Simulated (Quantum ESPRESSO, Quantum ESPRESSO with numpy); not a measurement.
# KZnCl3 (invented, perovskite type): polar coupling, polarons and model mobilities, part 2 of 2

Estimate the carrier mobilities of KZnCl3 (invented, perovskite type) from masses, dielectric constants, phonons and deformation potentials. The cell was relaxed beforehand at this level; its volume lies 13.3 % under that of the starting entry.

Quantum ESPRESSO 7.5; DFT PBEsol, scalar-relativistic, plane waves, GBRV ultrasoft pseudopotentials.

So far, mean eps_0 (ions relaxed, fixed cell): step 6 (dynmat.x) 26.2.

**7. Zone-centre modes with the field of longitudinal waves**

dynmat.in reads:

```
 &input
    fildyn='g.dyn',
    asr='simple',
    fileig='dynmat.eig',
    q(1)=1.0,
    q(2)=0.0,
    q(3)=0.0,
 /
```

Command:

```console
$ dynmat.x -in dynmat.in > dynmat.out
```

What it wrote:

```text
[banner, memory and clock lines left out]
Program DYNMAT v.7.5

     Reading Dynamical Matrix from file g.dyn
     ...Force constants read
     ...epsilon and Z* read

     Polarizability (A^3 units)
     multiply by 0.531347 for Clausius-Mossotti correction
        24.216397    0.000000    0.000000
         0.000000   24.216397    0.000000
         0.000000    0.000000   24.216397

     IR activities are in (D/A)^2/amu units

# mode   [cm-1]    [THz]      IR
    1     -0.00   -0.0000    0.0000
    2     -0.00   -0.0000    0.0000
    3      0.00    0.0000    0.0000
[...]
freq (    6) =       1.894636 [THz] =      63.198240 [cm-1]
[...]
freq (    7) =       1.983471 [THz] =      66.161458 [cm-1]
[...]
freq (    8) =       1.983471 [THz] =      66.161458 [cm-1]
[...]
freq (   14) =       7.031238 [THz] =     234.536862 [cm-1]
[...]
freq (   15) =       8.530598 [THz] =     284.550127 [cm-1]
[...]
( -0.049547   0.000000     0.000000   0.000000     0.000000   0.000000   )
 (  0.920551   0.000000    -0.000000   0.000000    -0.000000   0.000000   )
 **************************************************************************
```

It took 0.57 s on 1 thread of Intel Xeon Platinum 8488C (Sapphire Rapids), shared host; peak memory 0.15 GiB.

**8. Polaron and mobility models**

The masses and dielectric data now enter closed formulas: Feynman's polaron for polar coupling, and, with the potentials and the stiffness, relaxation times for acoustic, polar and impurity scattering.

This step: DFT PBEsol, scalar-relativistic, plane waves, GBRV ultrasoft pseudopotentials (Quantum ESPRESSO with numpy post-processing).

Numbers from this step:

| Item | Value |
| --- | --- |
| electron hydrogenic level | 4.47 meV, effective-mass donor or acceptor, conductivity mass and static constant |
| electron bohr radius | 61.5 Å |

Parabolic valleys; elastic rates added, polar scattering with in-scattering (Rode's ladder). Electrons at 300 K, model:

```csv
n = N_ionised (cm^-3),mobility (cm²/Vs),|S| (uV/K),conductivity (S/cm),power factor (uW/cm K²)
1.00e15,74.1,880,0.0119,0.00919
1.00e16,74,682,0.119,0.0551
1.00e17,73.4,485,1.18,0.276
1.00e18,70.8,295,11.4,0.987
1.00e19,77.9,133,125,2.21
1.00e20,136,34,2170,2.49
```

Isotropic Froehlich model, one effective LO mode; binding, v, w, mass and radius near 0 K, while the mobility takes v and w at 300 K. Polarons, by row:

```csv
carrier,Froehlich alpha,alpha hw (meV),Feynman binding energy (meV),v,w,model mass v²/w² (band masses),radius (Å),Hellwarth mobility at 300 K (cm²/Vs)
electron,2.49,68.7,71.5,3.28,2.59,1.6,38.6,41.3
hole,11,303,435,15.4,1.16,177,2.49,0.137
```

300 K, model. The mobility, electron, mobility by carriers:

```csv
carriers (cm^-3),"mobility, electron, mobility (cm²/Vs)"
1.0e15,74.1
1.0e16,74
1.0e17,73.4
1.0e18,70.8
1.0e19,77.9
1.0e20,136
```

Models at n = N_ionised = 1e16 cm^-3; no intervalley or optical deformation scattering. Table of electron mobility by temperature; values in cm²/Vs:

```csv
temperature (K),Hellwarth polaron,acoustic,polar optical,impurity,total
100,194,95400,934,82900,894
150,86.9,52000,266,1.3e5,262
200,59.5,33800,139,1.9e5,138
300,41.3,18400,74.4,3.1e5,74
400,34.3,12000,55.7,4.5e5,55.4
500,30.4,8560,47,5.9e5,46.6
700,25.9,5170,38.2,9.1e5,37.8
```

Models at n = N_ionised = 1e16 cm^-3; no intervalley or optical deformation scattering. Hole mobility, Hellwarth polaron against temperature:

```csv
temperature (K),"hole mobility, Hellwarth polaron (cm²/Vs)"
100,3.77
150,0.752
200,0.3
300,0.137
400,0.119
500,0.124
700,0.148
```

Formulas: α = (e²/4πε₀ħ)(1/ε∞ − 1/ε₀)√(m/2ħω) with the density-of-states mass of one valley; Feynman's variational v and w at temperature (Ōsaka), with Hellwarth's mobility on the conductivity mass; acoustic rate ∝ D² kT g(E)/C; Brooks–Herring impurities; elastic rates added at each energy, and the polar term solved with its in-scattering on Rode's ladder of energies E ± ħω; hydrogenic level 13.6 eV · m/ε₀² on the conductivity mass.

The models took:

| Item | Value |
| --- | --- |
| masses from | DFT PBEsol, scalar-relativistic, plane waves, GBRV ultrasoft pseudopotentials  |
| coupling from | DFT PBEsol, scalar-relativistic, plane waves, GBRV ultrasoft pseudopotentials  |
| ε∞ | 3.646  |
| ε static | 26.18  |
| LO energy | 27.62 meV, effective (Hellwarth-Biaggio B) |
| longitudinal modulus | 69.1 GPa |
| potential reference | deepest semicore band  |
| electron DOS mass | 0.225 m_e, one valley and band |
| electron conductivity mass | 0.225 m_e |
| electron valleys or bands | 1  |
| electron deformation potential | 3.09 eV (0.5 at least) |
| hole DOS mass | 4.37 m_e, one valley and band |
| hole conductivity mass | 1.62 m_e |
| hole valleys or bands | 3  |

**9. Summary of results**

| Item | Value |
| --- | --- |
| electron polaron | α = 2.49, binding 71.5 meV, Hellwarth mobility (polar modes) 41.3 cm²/Vs at 300 K |
| hole polaron | α = 11, binding 435 meV, Hellwarth mobility (polar modes) 0.137 cm²/Vs at 300 K |
| electron mobility, model, 300 K, 1e17 cm⁻³ | 73.4 cm²/Vs |
| electron hydrogenic level | 4.47 meV, effective-mass donor or acceptor, conductivity mass and static constant |
| electron bohr radius | 61.5 Å |

What this shows: The electron couples with intermediate strength. The hole couples strongly (α over 6): the continuum model fails near the lattice spacing, and a small polaron is likely. No relaxation-time mobility is given for the hole: its polar coupling is too strong for a scattering picture. The continuum model cannot tell whether a carrier traps itself on a few atoms, as holes do in many halides and oxides. The polaron radius of the hole lies under the size of the cell, where the continuum picture fails. Two models stand side by side: the polaron model dresses the carrier and counts polar modes alone, while the relaxation-time model keeps the bare mass and adds acoustic and impurity scattering, so their mobilities need not agree. Hellwarth's formula also reads low where kT is well under the phonon energy, by about 3kT/2ħω. For electrons at 300 K and 1e16 cm⁻³ the polar optical scattering limits the model's mobility. These are closed-form models on parabolic, isotropic bands, good for trends. They leave out intervalley, optical deformation and piezoelectric scattering, so where polar coupling is weak the mobilities can be several times too high, for holes up to ten times. Semilocal functionals usually give gaps that are too small, and light masses that are too light along with them. The structure was built on a prototype and is not known to exist; its stability against other structures was not tested. Without spin–orbit coupling the valence top is threefold; the coupling would split off one band and change the heavy-hole masses.

[Launcher and loader lines and one remark on files are left out of these logs.]

[Logs are printed without paths, hosts, clocks, repeated set-up lines and the standing remarks that a program may print on its own settings, such as how far it seeks lower states.]

[Hosts, paths, dates, database ids (printed as entryN), source tags and the programs' standing remarks are cut or masked in the printed files.]
